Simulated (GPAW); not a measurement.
**2H-VSe2 monolayer in an electric field**

Wanted: the out-of-plane polarisability of 2H-VSe2 monolayer.

Main program and level: GPAW 26.7.0; GPAW, PAW setups; layer in a repeated cell with vacuum, relaxation of atoms and in-plane cell, in the first sound run; inputs show where later runs differ.

## (1) The starting structure

The cell holds 3 atoms: 2 Se and 1 V. Its edges and angles: a = 3.330 Å, b = 3.330 Å, c = 19.492 Å, α = 90.0°, β = 90.0°, γ = 120.0°. Vacuum lies along c.

## (2) Relaxing the atoms

Forces are removed first; all later runs use this geometry.

File run.py:

```python
import json
import numpy as np
from ase import Atoms
from ase.filters import FrechetCellFilter
from ase.optimize import BFGS
from gpaw import GPAW, PW

slab = Atoms(
    ['Se', 'V', 'Se'],
    positions=[
        [-0.00000, 1.92258, 8.00000],
        [0.00000, 0.00000, 9.74588],
        [-0.00000, 1.92258, 11.49177]],
    cell=[[3.33, 0.0, 0.0], [-1.665, 2.88386, 0.0], [0.0, 0.0, 19.4918]],
    pbc=[True, True, True],
    magmoms=[0.0, 1.0, 0.0])

slab.calc = GPAW(mode=PW(600), xc='PBE', kpts={'size': (12, 12, 1), 'gamma': True},
                 occupations={'name': 'fermi-dirac', 'width': 0.05}, nbands='160%',
                 convergence={'density': 1e-05}, maxiter=200,
                 symmetry={'tolerance': 1e-3}, txt='slab.txt')
result = {}
# The in-plane cell is free; stress needs a cell that repeats along all three vectors
path = []
opt = BFGS(FrechetCellFilter(slab, mask=[1, 1, 0, 0, 0, 1]), maxstep=0.2)
opt.attach(lambda: path.append((slab.get_potential_energy(), slab.positions.tolist(), slab.get_forces().tolist())))
result['relaxed'] = bool(opt.run(fmax=0.02, steps=45))
result['path'] = path
result['cell'] = slab.cell.tolist()
print('in-plane lattice', slab.cell.cellpar().round(4)[[0, 1, 5]])
energy = slab.get_potential_energy()
fermi = slab.calc.get_fermi_level()
v = slab.calc.get_electrostatic_potential().mean((0, 1)) - fermi
n = slab.calc.get_pseudo_density().mean((0, 1))
L = slab.cell[2, 2]
z = np.arange(len(v)) * L / len(v)
low, high = slab.positions[:, 2].min(), slab.positions[:, 2].max()
below, above = np.interp([low - 5.8, high + 5.8], z, v)
slopes = [np.interp(x, z, np.gradient(v, z)) for x in (low - 5.8, high + 5.8)]
eps = np.array([[slab.calc.get_eigenvalues(k, s) for k in range(len(slab.calc.get_ibz_k_points()))]
                for s in range(slab.calc.get_number_of_spins())]) - fermi
top, bottom = eps[eps < 0].max(), eps[eps > 0].min()
dipole = slab.get_dipole_moment()[2]
print(f'energy {energy:.4f} eV, Fermi level {fermi:.4f} eV, dipole {dipole:.5f} e A')
print(f'potential 5.8 A off the faces, from the Fermi level: lower {below:.4f} eV, upper {above:.4f} eV')
print(f'slope of the potential there: lower {slopes[0]:.5f}, upper {slopes[1]:.5f} eV/A')
print(f'nearest levels on the mesh: {top:.4f} and {bottom:.4f} eV')
print('magnetic moment', round(slab.get_magnetic_moment(), 3))
result.update(energy=energy, fermi=fermi, dipole=dipole, below=below, above=above, slopes=slopes, edges=[top, bottom],
              z=z.tolist(), v=v.tolist(), n=n.tolist(), positions=slab.positions.tolist(),
              forces=slab.get_forces(apply_constraint=False).tolist(), moments=slab.get_magnetic_moments().tolist())
json.dump(result, open('result.json', 'w'))
```

The run is started by

```console
$ OMP_NUM_THREADS=1 OPENBLAS_NUM_THREADS=1 python run.py
```

The log of the run:

```text
Step          Energy          fmax
BFGS:    0      -17.382553        1.612209
BFGS:    1      -17.454730        1.379292
BFGS:    2      -17.604653        0.419056
BFGS:    3      -17.616860        0.211635
BFGS:    4      -17.618685        0.203191
BFGS:    5      -17.625273        0.071714
BFGS:    6      -17.625868        0.025028
BFGS:    7      -17.625932        0.001728
in-plane lattice [  3.3436   3.3436 120.    ]
energy -17.6250 eV, Fermi level -1.5897 eV, dipole -0.00016 e A
potential 5.8 A off the faces, from the Fermi level: lower 5.4498 eV, upper 5.4512 eV
slope of the potential there: lower -0.00031, upper -0.00030 eV/A
nearest levels on the mesh: -0.1107 and 0.1418 eV
magnetic moment 0.992
```

It took 11 min on 1 thread of Arm Neoverse V1, shared host; peak memory 0.47 GiB.

Numbers from this step:

```
dipole along the normal                    : -1.62e-4 e·Å
levels nearest the Fermi level on the mesh : -0.1107, 0.1418 eV from the Fermi level
site moments                               : -0.05027, 0.9569, -0.05027 μB
sum of the site moments                    : 0.8564 μB
```

Electrostatic potential energy of an electron (without an applied field's), less the Fermi level, planar mean against z:

z (Å), electrostatic potential energy of an electron (without an applied field's), less the Fermi level, planar mean (eV) and a bar from the least value:
```
      0.0        5.5 ##############################
      0.5        5.5 ##############################
      1.0        5.5 ##############################
      1.5        5.5 ##############################
      2.0        5.4 ##############################
      2.5        5.4 ##############################
      3.0        5.4 ##############################
      3.5        5.4 ##############################
      4.0        5.4 ##############################
      4.5        5.4 ##############################
      5.0        5.4 ##############################
      5.5        5.4 ##############################
      6.0        5.4 ##############################
      6.5        5.1 #############################
      7.0        3.7 ############################
      7.5       -2.1 ####################
      8.0      -17.5 
      8.5      -11.5 ########
      9.0       -4.1 #################
      9.5      -10.8 #########
     10.0      -10.6 #########
     10.5       -4.1 #################
     11.0      -11.7 #######
     11.5      -17.2 
     12.0       -1.9 ####################
     12.5        3.7 ############################
     13.0        5.1 ##############################
     13.5        5.4 ##############################
     14.0        5.4 ##############################
     14.5        5.4 ##############################
     15.0        5.5 ##############################
     15.5        5.5 ##############################
     16.0        5.5 ##############################
     16.5        5.5 ##############################
     17.0        5.5 ##############################
     17.5        5.5 ##############################
     18.0        5.5 ##############################
     18.5        5.5 ##############################
     19.0        5.5 ##############################
```

The pseudo valence density, planar mean oscillates, so the rows of the table below give means over windows of 1 Å about each position, cut where the curve ends. Its maxima inside the range that stand out by 2 % of the span (Å: e/Å³): 7.8: 0.362, 8.5: 0.439, 9.7: 1.55, 11.0: 0.439, 11.7: 0.362. Its minima: 8.2: 0.215, 8.9: 0.390, 10.6: 0.390, 11.3: 0.215.

The pseudo valence density, planar mean by z; means over each step:

z (Å), pseudo valence density, planar mean (e/Å³) and a bar:
```
        4       0.00 
        5       0.00 
        6       0.01 
        7       0.11 ###
        8       0.31 ##########
        9       0.53 ################
       10       0.98 ##############################
       11       0.35 ###########
       12       0.25 ########
       13       0.03 #
       14       0.00 
       15       0.00
```

Site moment by atom:

```csv
atom,site moment (μB)
Se1,-0.050
V2,0.957
Se3,-0.050
```

The relaxation lowered the energy of the cell by 0.243 eV (energies extrapolated to zero smearing; the optimiser's log prints free energies). The largest force left on a free atom is 0.0017 eV/Å.

## (3) Plane waves, PBE

With the geometry fixed, the planar mean of the potential gives the vacuum level on each side.

This step: GPAW, PAW setups; slab in vacuum (GPAW 26.7.0).

The cell differs from the one that the last finished run ended in (c 19.492 → 19.203 Å).

Changes to run.py since step 2:

```diff
@@ -3,4 +3,2 @@
 from ase import Atoms
-from ase.filters import FrechetCellFilter
-from ase.optimize import BFGS
 from gpaw import GPAW, PW
@@ -10,22 +8,15 @@
     positions=[
-        [-0.00000, 1.92258, 8.00000],
-        [0.00000, 0.00000, 9.74588],
-        [-0.00000, 1.92258, 11.49177]],
-    cell=[[3.33, 0.0, 0.0], [-1.665, 2.88386, 0.0], [0.0, 0.0, 19.4918]],
-    pbc=[True, True, True],
+        [-0.00000, 1.93042, 8.00000],
+        [-0.00000, 0.00000, 9.60145],
+        [-0.00000, 1.93042, 11.20290]],
+    cell=[[3.34357, 0.0, 0.0], [-1.67179, 2.89561, 0.0], [0.0, 0.0, 19.2029]],
+    pbc=[True, True, False],
     magmoms=[0.0, 1.0, 0.0])
 
-slab.calc = GPAW(mode=PW(600), xc='PBE', kpts={'size': (12, 12, 1), 'gamma': True},
+slab.calc = GPAW(mode=PW(400), xc='PBE', kpts={'size': (12, 12, 1), 'gamma': True},
                  occupations={'name': 'fermi-dirac', 'width': 0.05}, nbands='160%',
                  convergence={'density': 1e-05}, maxiter=200,
+                 poissonsolver={'dipolelayer': 'xy'},
                  symmetry={'tolerance': 1e-3}, txt='slab.txt')
 result = {}
-# The in-plane cell is free; stress needs a cell that repeats along all three vectors
-path = []
-opt = BFGS(FrechetCellFilter(slab, mask=[1, 1, 0, 0, 0, 1]), maxstep=0.2)
-opt.attach(lambda: path.append((slab.get_potential_energy(), slab.positions.tolist(), slab.get_forces().tolist())))
-result['relaxed'] = bool(opt.run(fmax=0.02, steps=45))
-result['path'] = path
-result['cell'] = slab.cell.tolist()
-print('in-plane lattice', slab.cell.cellpar().round(4)[[0, 1, 5]])
 energy = slab.get_potential_energy()
```

The log of the run:

```text
energy -17.5892 eV, Fermi level -1.5321 eV, dipole 0.00015 e A
potential 5.8 A off the faces, from the Fermi level: lower 5.4514 eV, upper 5.4514 eV
slope of the potential there: lower -0.00002, upper 0.00002 eV/A
nearest levels on the mesh: -0.1095 and 0.1411 eV
magnetic moment 0.991
```

It took 57 s on 1 thread; peak memory 0.24 GiB.

This step gave:

```yaml
dipole_along_the_normal: 1.46e-4 e·Å
levels_nearest_the_fermi_level_on_the_mesh: -0.1095, 0.1411 eV from the Fermi level
upper_work_function: 5.451 eV
lower_work_function: 5.451 eV
site_moments: -0.05016, 0.9556, -0.05016 μB
sum_of_the_site_moments: 0.8553 μB
```

Electrostatic potential energy of an electron (without an applied field's), less the Fermi level, planar mean against z:

```csv
z (Å),"electrostatic potential energy of an electron (without an applied field's), less the Fermi level, planar mean (eV)"
0.0,5.45
0.5,5.45
1.0,5.45
1.5,5.45
2.0,5.45
2.5,5.45
3.0,5.45
3.5,5.45
4.0,5.45
4.5,5.45
5.0,5.44
5.5,5.42
6.0,5.31
6.5,4.85
7.0,2.74
7.5,-5.69
8.0,-19.6
8.5,-7.61
9.0,-5.13
9.5,-12.6
10.0,-8.10
10.5,-4.57
11.0,-16.2
11.5,-12.4
12.0,0.541
12.5,4.34
13.0,5.20
13.5,5.39
14.0,5.44
14.5,5.45
15.0,5.45
15.5,5.45
16.0,5.45
16.5,5.45
17.0,5.45
17.5,5.45
18.0,5.45
18.5,5.45
19.0,5.45
```

The pseudo valence density, planar mean oscillates, so the rows of the table below give means over windows of 1 Å about each position, cut where the curve ends. Its maxima inside the range that stand out by 2 % of the span (Å: e/Å³): 7.7: 0.364, 8.5: 0.433, 9.6: 1.55, 10.7: 0.433, 11.5: 0.364. Its minima: 7.9: 0.234, 8.7: 0.388, 10.5: 0.388, 11.3: 0.234.

The pseudo valence density, planar mean by z; means over each step:

```csv
z (Å),"pseudo valence density, planar mean (e/Å³)"
4,2.7e-5
5,5.1e-4
6,0.0103
7,0.153
8,0.328
9,0.658
10,0.855
11,0.342
12,0.215
13,0.0189
14,9.3e-4
15,4.8e-5
```

The potential is flat to 2.0e-5 eV/Å where it is read, so the vacuum is wide enough.

## (4) Field on

A uniform field along the normal polarises the slab; the atoms stay fixed, so this is the electronic response alone.

Changes to run.py since step 3:

```diff
@@ -4,2 +4,3 @@
 from gpaw import GPAW, PW
+from gpaw.external import ConstantElectricField
 
@@ -19,2 +20,3 @@
                  poissonsolver={'dipolelayer': 'xy'},
+                 external=ConstantElectricField(-0.2, [0, 0, 1]),
                  symmetry={'tolerance': 1e-3}, txt='slab.txt')
```

The log of the run:

```text
energy -17.5951 eV, Fermi level -1.5338 eV, dipole -0.05898 e A
potential 5.8 A off the faces, from the Fermi level: lower 4.9029 eV, upper 6.0052 eV
slope of the potential there: lower -0.00001, upper 0.00003 eV/A
nearest levels on the mesh: -0.1095 and 0.1407 eV
magnetic moment 0.991
```

The job ended after 3.8 min (1 thread; peak memory 0.41 GiB).

This step gave:

```
dipole along the normal                                         : -0.05898 e·Å
levels nearest the Fermi level on the mesh                      : -0.1095, 0.1407 eV from the Fermi level
site moments                                                    : -0.04981, 0.9556, -0.05046 μB
potential below the slab, the applied field's own ramp left out : 4.903 eV from the Fermi level
potential above the slab, the applied field's own ramp left out : 6.005 eV from the Fermi level
```

Electrostatic potential energy of an electron (without an applied field's), less the Fermi level, planar mean against z:

```csv
z (Å),"electrostatic potential energy of an electron (without an applied field's), less the Fermi level, planar mean (eV)"
0.0,5.45
0.5,4.90
1.0,4.90
1.5,4.90
2.0,4.90
2.5,4.90
3.0,4.90
3.5,4.90
4.0,4.90
4.5,4.90
5.0,4.90
5.5,4.88
6.0,4.78
6.5,4.33
7.0,2.27
7.5,-6.09
8.0,-19.9
8.5,-7.83
9.0,-5.24
9.5,-12.6
10.0,-8.03
10.5,-4.40
11.0,-16.0
11.5,-12.1
12.0,0.990
12.5,4.85
13.0,5.74
13.5,5.94
14.0,5.99
14.5,6.00
15.0,6.00
15.5,6.00
16.0,6.01
16.5,6.01
17.0,6.01
17.5,6.01
18.0,6.01
18.5,6.01
19.0,5.77
```

Site moment by atom:

```csv
atom,site moment (μB)
Se1,-0.050
V2,0.956
Se3,-0.050
```

The dipole is now -0.0590 e Å, against 1.5e-4 in the run without a field.

## (5) Field on

Changes to run.py since step 4:

```diff
@@ -20,3 +20,3 @@
                  poissonsolver={'dipolelayer': 'xy'},
-                 external=ConstantElectricField(-0.2, [0, 0, 1]),
+                 external=ConstantElectricField(-0.1, [0, 0, 1]),
                  symmetry={'tolerance': 1e-3}, txt='slab.txt')
```

The log of the run:

```text
energy -17.5907 eV, Fermi level -1.5325 eV, dipole -0.02948 e A
potential 5.8 A off the faces, from the Fermi level: lower 5.1766 eV, upper 5.7276 eV
slope of the potential there: lower -0.00001, upper 0.00002 eV/A
nearest levels on the mesh: -0.1095 and 0.1408 eV
magnetic moment 0.991
```

Wall time 3.8 min (1 thread); peak memory 0.41 GiB.

Numbers from this step:

| Property | Result |
| --- | --- |
| dipole along the normal | -0.02948 e·Å |
| levels nearest the Fermi level on the mesh | -0.1095, 0.1408 eV from the Fermi level |
| site moments | -0.04999, 0.9556, -0.05031 μB |
| potential below the slab, the applied field's own ramp left out | 5.177 eV from the Fermi level |
| potential above the slab, the applied field's own ramp left out | 5.728 eV from the Fermi level |

The electrostatic potential energy of an electron (without an applied field's), less the Fermi level, planar mean by z:

```csv
z (Å),"electrostatic potential energy of an electron (without an applied field's), less the Fermi level, planar mean (eV)"
0,5.45
1,5.18
2,5.18
3,5.18
4,5.18
5,5.17
6,5.05
7,2.51
8,-19.8
9,-5.18
10,-8.06
11,-16.1
12,0.766
13,5.47
14,5.71
15,5.73
16,5.73
17,5.73
18,5.73
19,5.61
```

The dipole is now -0.0295 e Å, against 1.5e-4 in the run without a field.

## (6) Field on

Changes to run.py since step 5:

```diff
@@ -20,3 +20,3 @@
                  poissonsolver={'dipolelayer': 'xy'},
-                 external=ConstantElectricField(-0.1, [0, 0, 1]),
+                 external=ConstantElectricField(-0.05, [0, 0, 1]),
                  symmetry={'tolerance': 1e-3}, txt='slab.txt')
```

The log of the run:

```text
energy -17.5896 eV, Fermi level -1.5322 eV, dipole -0.01474 e A
potential 5.8 A off the faces, from the Fermi level: lower 5.3139 eV, upper 5.5894 eV
slope of the potential there: lower -0.00002, upper 0.00002 eV/A
nearest levels on the mesh: -0.1095 and 0.1408 eV
magnetic moment 0.991
```

It took 3.8 min on 1 thread; peak memory 0.41 GiB.

The electrostatic potential energy of an electron (without an applied field's), less the Fermi level, planar mean by z:

```csv
z (Å),"electrostatic potential energy of an electron (without an applied field's), less the Fermi level, planar mean (eV)"
0.0,5.45
0.5,5.31
1.0,5.31
1.5,5.31
2.0,5.31
2.5,5.31
3.0,5.31
3.5,5.31
4.0,5.31
4.5,5.31
5.0,5.31
5.5,5.28
6.0,5.18
6.5,4.72
7.0,2.62
7.5,-5.79
8.0,-19.7
8.5,-7.67
9.0,-5.15
9.5,-12.6
10.0,-8.08
10.5,-4.53
11.0,-16.2
11.5,-12.3
12.0,0.654
12.5,4.47
13.0,5.34
13.5,5.53
14.0,5.58
14.5,5.59
15.0,5.59
15.5,5.59
16.0,5.59
16.5,5.59
17.0,5.59
17.5,5.59
18.0,5.59
18.5,5.59
19.0,5.53
```

## (7) Field on

Changes to run.py since step 6:

```diff
@@ -20,3 +20,3 @@
                  poissonsolver={'dipolelayer': 'xy'},
-                 external=ConstantElectricField(-0.05, [0, 0, 1]),
+                 external=ConstantElectricField(0.05, [0, 0, 1]),
                  symmetry={'tolerance': 1e-3}, txt='slab.txt')
```

The log of the run:

```text
energy -17.5896 eV, Fermi level -1.5322 eV, dipole 0.01474 e A
potential 5.8 A off the faces, from the Fermi level: lower 5.5894 eV, upper 5.3139 eV
slope of the potential there: lower -0.00002, upper 0.00002 eV/A
nearest levels on the mesh: -0.1095 and 0.1408 eV
magnetic moment 0.991
```

It took 3.8 min on 1 thread; peak memory 0.41 GiB.

(Part 1 of 2 ends here.)

[Logs are printed without paths, hosts, clocks, repeated set-up lines and the standing remarks that a program may print on its own settings, such as how far it seeks lower states.]

[Hosts, paths, dates, database ids (printed as entryN), source tags and the programs' standing remarks are cut or masked in the printed files.]
